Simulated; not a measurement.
# K on W(100): change of the work function, part 3 of 6

How does K on the hollow site change the work function of W(100) as the layer fills?

Plane-wave DFT, PBE, built-in PAW (the session's first sound run).

So far, work function, upper face (eV): step 2 (the clean slab) 4.14.

## Step 3: The covered slab, coverage 0.25 ML (continued)

Valence density in the ca plane at fractional y = 0.250, with atoms of W and K within 0.2 Å of it. It is the smooth field of the valence electrons, not physical close to the nuclei.

Values in e/Å³, 9 rows by 16 columns, each cell a mean:
```
0.2 0.4 0.5 0.3 0.4 0.5 0.2 0.1 0.0 0.0 0.0 0.0 0.0 0.0 0.0 0.0
0.2 2.3 3.1 0.3 1.5 3.7 0.4 0.1 0.0 0.0 0.0 0.0 0.0 0.0 0.0 0.0
0.2 2.7 3.5 0.3 1.8 4.2 0.5 0.1 0.0 0.0 0.0 0.0 0.0 0.0 0.0 0.0
0.2 0.6 0.8 0.3 0.5 0.9 0.3 0.1 0.0 0.0 0.0 0.0 0.0 0.0 0.0 0.0
0.2 0.3 0.3 0.3 0.3 0.3 0.2 0.1 0.0 0.1 0.0 0.0 0.0 0.0 0.0 0.0
0.2 1.1 1.5 0.3 0.6 1.9 0.4 0.1 0.2 1.3 0.3 0.0 0.0 0.0 0.0 0.0
0.2 3.0 3.8 0.3 1.4 4.8 0.9 0.1 0.6 3.8 0.9 0.0 0.0 0.0 0.0 0.0
0.2 1.6 2.2 0.3 0.7 2.8 0.5 0.1 0.3 1.9 0.4 0.0 0.0 0.0 0.0 0.0
0.2 0.3 0.3 0.3 0.3 0.3 0.2 0.1 0.1 0.1 0.0 0.0 0.0 0.0 0.0 0.0
```
Columns run along c (16.0 Å, from fractional 0.32 to 0.90 of the cell), rows up along a (6.3 Å). Atoms in or near the plane, at fractional coordinates: W at (0.39, 0.25), W at (0.51, 0.25), W at (0.39, 0.75), W at (0.50, 0.75), K at (0.66, 0.25).

ELF in the ca plane at fractional y = 0.250, with atoms of W and K within 0.2 Å of it. It is the smooth field of the valence electrons, not physical close to the nuclei.

Ten even steps from '0' (0.00) to '9' (0.86), each cell a mean:
```
45553224555553234544334310000000000000000000
45532333455533332444333332100000000000000000
45336775245347774244433333211000000000000000
44247256234256256234433343321100000000000000
44247356234256356234433343321100000000000000
45336775345346774244433333211000000000000000
45532333455533322444333332100000000000000000
45553234555553234544334310000000000000000000
44554345554554335554443100000000000000000000
45542123555542113455441025653100000000000000
45434553345434554345430279997300000000000000
44247566234237667224420599999510000000000000
43247146224237227313410698799620000000000000
44247566234237667224420599999510000000000000
45434553345434554345430279997300000000000000
45542123555542123455441025653100000000000000
44554345554554345554443100000000000000000000
```
Columns run along c (16.0 Å, from fractional 0.32 to 0.90 of the cell), rows up along a (6.3 Å). Atoms in or near the plane, at fractional coordinates: W at (0.39, 0.25), W at (0.51, 0.25), W at (0.39, 0.75), W at (0.50, 0.75), K at (0.66, 0.25).

The relaxation took 9 steps and lowered the energy by 0.16 eV; the largest force on the free atoms ends at 0.0047 eV/Å.

By hand: a sheet of dipoles makes a step −p/(ε₀A) in the electron's potential. With e/ε₀ = 180.95 V·Å, p = 0.5299 e·Å and A = 39.94 Å², that is −180.95 × (0.5299) / 39.94 = -2.401 eV, and the two vacuum levels of the run differ by -2.401 eV.

The covered face has 1.83 eV, -2.31 eV against the clean one; the bare back face has moved by -0.01 eV, a measure of how thin the slab is.

## Step 4: The covered slab, coverage 0.5 ML

System of this step: KW10 (K/W(100)). The cell holds 22 atoms: 20 W and 2 K. Cell: a = 6.320 Å, b = 6.320 Å, c = 27.340 Å, α = 90.0°, β = 90.0°, γ = 90.0°. Vacuum lies along c.

Another coverage, to see how the dipoles act on each other as their distance changes.

Input file input.yaml:

```yaml
crystal:
  lattice:
    - [6.32, 0.0, 0.0]
    - [0.0, 6.32, 0.0]
    - [0.0, 0.0, 27.3396093289]
  atoms:
    - { symbol: W, position: [0.0, 0.0, 0.3291927069] }
    - { symbol: W, position: [0.25, 0.25, 0.3869843154] }
    - { symbol: W, position: [0.0, 0.0, 0.444663978] }
    - { symbol: W, position: [0.25, 0.25, 0.5047698139] }
    - { symbol: W, position: [0.0, 0.0, 0.5569168345] }
    - { symbol: W, position: [0.0, 0.5, 0.3291927069] }
    - { symbol: W, position: [0.25, 0.75, 0.3869843154] }
    - { symbol: W, position: [0.0, 0.5, 0.444663978] }
    - { symbol: W, position: [0.25, 0.75, 0.5047698139] }
    - { symbol: W, position: [0.0, 0.5, 0.5569168345] }
    - { symbol: W, position: [0.5, 0.0, 0.3291927069] }
    - { symbol: W, position: [0.75, 0.25, 0.3869843154] }
    - { symbol: W, position: [0.5, 0.0, 0.444663978] }
    - { symbol: W, position: [0.75, 0.25, 0.5047698139] }
    - { symbol: W, position: [0.5, 0.0, 0.5569168345] }
    - { symbol: W, position: [0.5, 0.5, 0.3291927069] }
    - { symbol: W, position: [0.75, 0.75, 0.3869843154] }
    - { symbol: W, position: [0.5, 0.5, 0.444663978] }
    - { symbol: W, position: [0.75, 0.75, 0.5047698139] }
    - { symbol: W, position: [0.5, 0.5, 0.5569168345] }
    - { symbol: K, position: [0.25, 0.25, 0.6708072931] }
    - { symbol: K, position: [0.75, 0.75, 0.6708072931] }
kpoints:
  mp_grid: { grid: [5, 5, 1] }
hamiltonian:
  xc: pbe
scf:
  occupations: { method: fermi_dirac, width: 0.1 }
  convergence: { dr2_threshold: 1.0e-08 }
efield:
  axis: 3
  dipole_correction: true
  ramp_position: 0.97
  ramp_width: 0.06
relax:
  f_tol: 0.02
  max_steps: 60
  constraints: [{ sites: [0, 1, 5, 6, 10, 11, 15, 16] }]
output:
  bader: true
  dos: { projected: true, e_range: [-8, 4] }
  write_potential: true
  write_density: true
  volumetric_format: npy
```

On the command line:

```console
> dft run input.yaml --threads 4 --pin off --max-ram 12288MiB --backend cpu --events-out ev --progress --plain --runs-dir out
```

Numbers of over 12 decimals in the logs are rounded to 6 here.

Log:

```text
[...]
Crystal: 22 atoms, lattice volume = 1092.010 Å³
Basis set: ecut = 420 eV, 21399 PW (Γ), exchange–correlation on 90×90×384 points (8 copies of the dense FFT grid, shifted against one another)
Bands: 179, of which v1, the nominal top of the filled ones, is band 149 counted from 1 (148 counted from 0)
Symmetry: 16 space group operations
[...]
k-points: 6 of 25
[...]
SCF iter   1: F=—  HF=-210753.251201 eV  |F-HF|=—  |Δ(HF+E_count)|=         —  Δρ=6.38e-3  dr2=6.00e0  ethr=1.77e-3  p=0.635 e·Å  D=1.05e-1 V/Å  ΔV_dip=-2.88 eV  dr2_dipole=4.32e0  V_vac-E_F(+/−)=1.58/4.46 eV  ⟨swp⟩=11.3  Hψ=5599  notcnv=0
[...]
SCF iter  11: F=-210753.039120 eV  HF=-210753.039120 eV  |F-HF|=3.20e-10  |Δ(HF+E_count)|=   8.21e-9  Δρ=6.27e-7  dr2=8.95e-9  ethr=3.36e-12  p=0.474 e·Å  D=7.86e-2 V/Å  ΔV_dip=-2.15 eV  dr2_dipole=1.27e-11  V_vac-E_F(+/−)=2.10/4.25 eV  ⟨swp⟩=9.3  Hψ=8384  notcnv=0
SCF 1 converged in 11 iterations: F = -210753.039120 eV  dr2 = 8.95e-9
[...]
relax step   1: F+E_penalty+E_count = -210753.03911961 eV  Δ(F+E_penalty+E_count) = +0.000e0 eV  max|allowed force component| = 3.203e-1 eV/Å  Δτ_max = 0.0000 Å  (11 SCF iters, accepted)
[...]
SCF iter  11: F=-210753.045266 eV  HF=-210753.045266 eV  |F-HF|=5.53e-10  |Δ(HF+E_count)|=   1.16e-9  Δρ=2.16e-7  dr2=1.74e-9  ethr=3.36e-12  p=0.486 e·Å  D=8.06e-2 V/Å  ΔV_dip=-2.20 eV  dr2_dipole=1.83e-10  V_vac-E_F(+/−)=2.04/4.24 eV  ⟨swp⟩=17.3  Hψ=7825  notcnv=0
SCF 2 converged in 11 iterations: F = -210753.045266 eV  dr2 = 1.74e-9
relax step   2: F+E_penalty+E_count = -210753.04526564 eV  Δ(F+E_penalty+E_count) = -6.146e-3 eV  max|allowed force component| = 2.847e-1 eV/Å  Δτ_max = 0.0465 Å  (11 SCF iters, accepted)
SCF iter   1: F=—  HF=-210753.085461 eV  |F-HF|=—  |Δ(HF+E_count)|=         —  Δρ=1.32e-3  dr2=1.73e-1  ethr=1.18e-3  p=0.486 e·Å  D=8.06e-2 V/Å  ΔV_dip=-2.20 eV  dr2_dipole=2.86e-4  V_vac-E_F(+/−)=2.05/4.25 eV  ⟨swp⟩=4.0  Hψ=2025  notcnv=0
[...]
SCF iter   9: F=-210753.080973 eV  HF=-210753.080973 eV  |F-HF|=2.74e-9  |Δ(HF+E_count)|=   1.41e-8  Δρ=5.20e-7  dr2=9.74e-9  ethr=3.36e-12  p=0.496 e·Å  D=8.23e-2 V/Å  ΔV_dip=-2.25 eV  dr2_dipole=2.04e-10  V_vac-E_F(+/−)=1.99/4.24 eV  ⟨swp⟩=12.7  Hψ=8295  notcnv=0
SCF 3 converged in 9 iterations: F = -210753.080973 eV  dr2 = 9.74e-9
relax step   3: F+E_penalty+E_count = -210753.08097258 eV  Δ(F+E_penalty+E_count) = -3.571e-2 eV  max|allowed force component| = 7.103e-2 eV/Å  Δτ_max = 0.0956 Å  (9 SCF iters, accepted)
[...]
relax step   4: F+E_penalty+E_count = -210753.08368371 eV  Δ(F+E_penalty+E_count) = -2.711e-3 eV  max|allowed force component| = 4.961e-2 eV/Å  Δτ_max = 0.0198 Å  (7 SCF iters, accepted)
SCF iter   1: F=—  HF=-210753.086459 eV  |F-HF|=—  |Δ(HF+E_count)|=         —  Δρ=5.15e-4  dr2=3.92e-2  ethr=4.36e-4  p=0.500 e·Å  D=8.28e-2 V/Å  ΔV_dip=-2.26 eV  dr2_dipole=2.59e-3  V_vac-E_F(+/−)=1.99/4.25 eV  ⟨swp⟩=3.7  Hψ=1772  notcnv=0
[...]
SCF iter   7: F=-210753.085838 eV  HF=-210753.085838 eV  |F-HF|=3.00e-9  |Δ(HF+E_count)|=   5.97e-8  Δρ=6.25e-7  dr2=9.20e-9  ethr=3.36e-12  p=0.507 e·Å  D=8.41e-2 V/Å  ΔV_dip=-2.30 eV  dr2_dipole=1.28e-9  V_vac-E_F(+/−)=1.94/4.24 eV  ⟨swp⟩=9.5  Hψ=8624  notcnv=0
SCF 5 converged in 7 iterations: F = -210753.085838 eV  dr2 = 9.20e-9
relax step   5: F+E_penalty+E_count = -210753.08583754 eV  Δ(F+E_penalty+E_count) = -2.154e-3 eV  max|allowed force component| = 1.448e-2 eV/Å  Δτ_max = 0.0508 Å  (7 SCF iters, accepted)
[...]
SCF converged after 7 iterations
Free energy (F): -210753.085838 eV
[...]
Internal energy: -210752.293784 eV  (E = F + TS)
E sigma→0 (E₀):  -210752.689811 eV
Entropy (-TS):   -0.792053 eV (-36.002 meV/atom)
Fermi energy:    4.976687 eV
Dipole field:    D = 0.084061 V/Å  (p = 0.507296 e·Å, saw-weighted, corrected)
Work function:   Φ+ = 1.9452 eV   Φ− = 4.2435 eV
[...]
--- Forces (eV/Å), atoms counted from 1 ---
  atom   1  W      0.00000000     0.00000000     1.23848048
  atom   2  W      0.00000000     0.00000000    -1.24167258
  atom   3  W      0.00000000     0.00000000     0.00057283
  atom   4  W      0.00000000     0.00000000     0.01278865
  atom   5  W      0.00000000    -0.00000000    -0.00073175
  atom   6  W      0.00000000    -0.00000000     1.23848048
  atom   7  W     -0.00000000    -0.00000000    -1.26846594
  atom   8  W      0.00000000     0.00000000     0.00057283
  atom   9  W      0.00000000    -0.00000000     0.01447632
  atom  10  W      0.00000000     0.00000000    -0.00073175
  atom  11  W      0.00000000    -0.00000000     1.23848048
  atom  12  W     -0.00000000    -0.00000000    -1.26846594
  atom  13  W      0.00000000     0.00000000     0.00057283
  atom  14  W      0.00000000     0.00000000     0.01447632
  atom  15  W      0.00000000     0.00000000    -0.00073175
  atom  16  W      0.00000000    -0.00000000     1.23848048
  atom  17  W      0.00000000     0.00000000    -1.24167258
  atom  18  W      0.00000000     0.00000000     0.00057283
  atom  19  W      0.00000000     0.00000000     0.01278865
  atom  20  W      0.00000000    -0.00000000    -0.00073175
  atom  21  K     -0.00000000     0.00000000     0.00622498
  atom  22  K     -0.00000000     0.00000000     0.00622498
  max |Σ_I F_I| component: 1.09e-5 eV/Å
--- Band table (eV; the first three rows and the last of 6) ---
  k-point 0: bands = [... 145 lower, 5.0273, 5.0273, 5.0473, 5.0739, 5.0999, 5.0999, 5.1371, 5.1813, ... 26 higher]
  k-point 1: bands = [... 145 lower, 4.6941, 4.9837, 5.0210, 5.1851, 5.1853, 5.2636, 5.3564, 5.6337, ... 26 higher]
  k-point 2: bands = [... 145 lower, 4.7485, 4.9004, 4.9329, 5.0544, 5.0941, 5.3169, 5.4037, 5.4558, ... 26 higher]
  k-point 5: bands = [... 145 lower, 4.6144, 4.6183, 4.6457, 4.7524, 4.7594, 4.7970, 4.9031, 4.9116, ... 26 higher]
--- Relaxed structure (5 steps of the walk, 5 accepted, 0 SCFs on fresh bases) ---
  F+E_penalty+E_count = -210753.08583754 eV   max|allowed force component| = 1.448e-2 eV/Å
  atoms:
    - { symbol: W, position: [0.0, 0.0, 0.329193] }
    - { symbol: W, position: [0.250000, 0.250000, 0.386984] }
    - { symbol: W, position: [0, 0, 0.444791] }
    - { symbol: W, position: [0.250000, 0.250000, 0.504640] }
    - { symbol: W, position: [0, 0, 0.557511] }
    - { symbol: W, position: [0.0, 0.500000, 0.329193] }
    - { symbol: W, position: [0.250000, 0.750000, 0.386984] }
    - { symbol: W, position: [0, 0.500000, 0.444791] }
    - { symbol: W, position: [0.250000, 0.750000, 0.504407] }
    - { symbol: W, position: [0, 0.500000, 0.557511] }
    - { symbol: W, position: [0.500000, 0.0, 0.329193] }
    - { symbol: W, position: [0.750000, 0.250000, 0.386984] }
    - { symbol: W, position: [0.500000, 0, 0.444791] }
    - { symbol: W, position: [0.750000, 0.250000, 0.504407] }
    - { symbol: W, position: [0.500000, 0, 0.557511] }
    - { symbol: W, position: [0.500000, 0.500000, 0.329193] }
    - { symbol: W, position: [0.750000, 0.750000, 0.386984] }
    - { symbol: W, position: [0.500000, 0.500000, 0.444791] }
    - { symbol: W, position: [0.750000, 0.750000, 0.504640] }
    - { symbol: W, position: [0.500000, 0.500000, 0.557511] }
    - { symbol: K, position: [0.250000, 0.250000, 0.664464] }
    - { symbol: K, position: [0.750000, 0.750000, 0.664464] }
--- Bader charges: 22 sites ---
  site symbol  charge [e]  shift [e]
     0      W     -0.0842     0.0000
     1      W      0.0584     0.0000
     2      W      0.0649     0.0000
     3      W      0.0491     0.0000
     4      W     -0.3351     0.0000
     5      W     -0.0842     0.0000
     6      W      0.0589     0.0000
     7      W      0.0649     0.0000
     8      W      0.0424     0.0000
     9      W     -0.3351     0.0000
    10      W     -0.0842     0.0000
    11      W      0.0589     0.0000
    12      W      0.0648     0.0000
    13      W      0.0424     0.0000
    14      W     -0.3351     0.0000
    15      W     -0.0842     0.0000
    16      W      0.0584     0.0000
    17      W      0.0649     0.0000
    18      W      0.0491     0.0000
    19      W     -0.3351     0.0000
    20      K      0.5001     0.0000
    21      K      0.5001     0.0000
  estimated error of the sums over rays = 6.8e-4 e
```

Elapsed: 3.7 min, on 4 threads of Arm Neoverse V2, shared host; peak memory 4.2 GiB.

Relaxation path:

```
step  energy less that of the first step (eV)  largest force component (eV/Å)
   1                                   0.0000                          0.3203
   2                                  -0.0061                          0.2847
   3                                  -0.0419                          0.0710
   4                                  -0.0446                          0.0496
   5                                  -0.0467                          0.0145
```

The run keeps the 16 symmetry operations that it works with, so distortions that break them were not tested.

The atoms that moved most (Å):

```
atom     dx     dy      dz  length
 K21  0.000  0.000  -0.173   0.173
 K22  0.000  0.000  -0.173   0.173
  W5  0.000  0.000   0.016   0.016
 W10  0.000  0.000   0.016   0.016
 W15  0.000  0.000   0.016   0.016
 W20  0.000  0.000   0.016   0.016
  W9  0.000  0.000  -0.010   0.010
 W14  0.000  0.000  -0.010   0.010
```

This step gave:

| Item | Value |
| --- | --- |
| energy at zero smearing | -210752.6898 eV |
| work function, upper face | 1.945 eV |
| work function, lower face | 4.243 eV |
| dipole along the normal | 0.5073 e·Å |
| step between the vacuum levels | -2.298 eV |

Running mean over 1.58 Å of the planar mean; the ramp of the sawtooth is left out. Electron's electrostatic potential energy less the Fermi level against z:

z (Å), electron's electrostatic potential energy less the Fermi level (eV) and a bar from the least value:
```
      3.5        4.2 ##############################
      4.0        4.2 ##############################
      4.5        4.2 ##############################
      5.0        4.2 ##############################
      5.5        4.2 ##############################
      6.0        4.2 ##############################
      6.5        4.0 ##############################
      7.0        3.4 #############################
      7.5        1.7 ##########################
      8.0       -2.6 ###################
      8.5       -8.0 ##########
      9.0      -11.3 ####
      9.5      -12.1 ###
     10.0      -12.3 ##
     10.5      -12.5 ##
     11.0      -12.6 ##
     11.5      -12.6 ##
     12.0      -12.6 ##
     12.5      -12.3 ##
     13.0      -12.1 ###
     13.5      -12.4 ##
     14.0      -13.3 #
     14.5      -13.7 
     15.0      -12.8 #
     15.5      -10.1 ######
     16.0       -5.3 ##############
     16.5       -0.6 ######################
     17.0        0.7 ########################
     17.5       -0.8 ######################
     18.0       -2.4 ###################
     18.5       -2.5 ###################
     19.0       -1.1 #####################
     19.5        0.4 ########################
     20.0        1.2 #########################
     20.5        1.6 ##########################
     21.0        1.7 ##########################
     21.5        1.8 ##########################
     22.0        1.9 ##########################
     22.5        1.9 ##########################
     23.0        1.9 ##########################
     23.5        1.9 ##########################
     24.0        1.9 ##########################
```

The density of states has structure finer than the step of the table below, so its rows give means over 0.25 eV, whole bins alone (the curve runs from -8 to 1.98 eV). Peaks (eV: height): -4.090: 44.2, -3.070: 50.7, -2.770: 39.1, -2.470: 39.8, -2.230: 42.2, 0.990: 42.7, 1.470: 45.0.

Density of states against energy, zero at the Fermi level; means over each step:

energy (eV), density of states (states/eV a cell) and a bar:
```
    -7.75        1.7 #
    -7.50        0.9 
    -7.25        0.5 
    -7.00        2.2 ##
    -6.75        4.4 ####
    -6.50        1.4 #
    -6.25        4.8 ####
    -6.00        5.6 #####
    -5.75        7.6 #######
    -5.50        9.2 ########
    -5.25       11.3 ##########
    -5.00       18.7 #################
    -4.75       12.2 ###########
    -4.50       12.1 ###########
    -4.25       23.9 ######################
    -4.00       28.3 ##########################
    -3.75       21.3 ###################
    -3.50        8.4 #######
    -3.25       17.2 ################
    -3.00       27.0 #########################
    -2.75       17.6 ################
    -2.50       32.7 ##############################
    -2.25       28.0 ##########################
    -2.00       20.4 ###################
    -1.75       25.7 #######################
    -1.50       21.5 ####################
    -1.25       24.9 #######################
    -1.00        8.6 ########
    -0.75       15.4 ##############
    -0.50       27.0 #########################
    -0.25       23.8 ######################
     0.00       24.5 ######################
     0.25       18.7 #################
     0.50       17.6 ################
     0.75       24.2 ######################
     1.00       30.2 ############################
     1.25       23.8 ######################
     1.50       25.8 ########################
     1.75       25.4 #######################
```

Projected DOS per atom over height of the atomic layer and energy from the Fermi level. Layers: W4 W4 W4 W4 W4 K2 from below.

Values in states/eV, 22 rows by 6 columns, each cell a mean:
```
1.52 1.17 0.99 0.88 0.57 0.27
1.56 0.85 1.03 0.77 1.05 0.29
1.49 0.60 1.11 0.58 1.79 0.43
1.18 0.42 0.51 0.39 1.18 0.66
2.22 0.37 0.61 0.38 2.04 0.42
2.00 0.74 0.47 0.71 1.68 0.34
0.74 0.48 0.30 0.52 0.80 0.22
1.31 0.92 0.95 0.88 1.17 0.41
1.22 0.98 1.15 0.92 1.36 0.24
1.63 1.33 1.45 1.30 1.60 0.04
0.97 1.41 1.25 1.56 1.01 0.01
0.69 1.23 0.89 1.16 0.82 0.02
0.53 1.02 0.76 1.02 0.59 0.02
1.24 1.38 1.18 1.28 1.17 0.03
0.39 0.60 0.77 0.72 0.56 0.04
0.35 0.90 1.32 0.91 0.39 0.01
0.19 0.55 0.74 0.58 0.22 0.00
0.15 0.37 0.44 0.39 0.17 0.00
0.11 0.21 0.18 0.21 0.12 0.01
0.12 0.22 0.20 0.22 0.13 0.01
0.01 0.05 0.07 0.05 0.02 0.00
0.03 0.10 0.15 0.11 0.04 0.00
```
Columns: height of the atomic layer (Å) from 9 to 18.2 (not evenly spaced); rows upwards: energy from the Fermi level (eV) from -7.96 to 1.95.

The relaxation took 5 steps and lowered the energy by 0.047 eV; the largest force on the free atoms ends at 0.014 eV/Å.

The covered face has 1.95 eV, -2.20 eV against the clean one; the bare back face has moved by -0.01 eV, a measure of how thin the slab is.

## Step 5: Work function against coverage

This step: plane-wave DFT, PBE, built-in PAW; work function against coverage.

The runs are now put side by side.

This step gave:

```
work function of the clean face     : 4.140 eV
largest change of the work function : -2.305 eV
```

Work function of the covered face against coverage:

```
coverage (adsorbates/nm²)  work function of the covered face (eV)
                     0.00                                    4.14
                     2.50                                    1.83
                     5.01                                    1.95
```

The dipole per adsorbate comes from the change of the cell's dipole. Coverage, by row:

```
coverage (1/nm²)  coverage (ML)  work function (eV)  change (eV)  dipole per adsorbate, positive end outwards (debye)  mean height of the added atoms over the highest substrate atom (Å)
           2.504           0.25               1.835       -2.305                                                2.429                                                               2.746
           5.007            0.5               1.945       -2.195                                                 1.16                                                               2.924
```

(Continued in part 4 of 6.)

[Logs are printed without paths, hosts, clocks, repeated set-up lines and the standing remarks that a program may print on its own settings, such as how far it seeks lower states.]

[Hosts, paths, dates, database ids (printed as entryN), source tags and the programs' standing remarks are cut or masked in the printed files.]

[Maps of the electrostatic potential energy from the program leave out the sawtooth potential of an applied field or a dipole correction, so their vacuum need not be flat; planar profiles and work functions include it.]

[The density of states shown here was stored with 400 of the rows of the run's finer table, so its peaks can read low, often by over a quarter, or be missed, and its means over a window can be off by a tenth or more.]
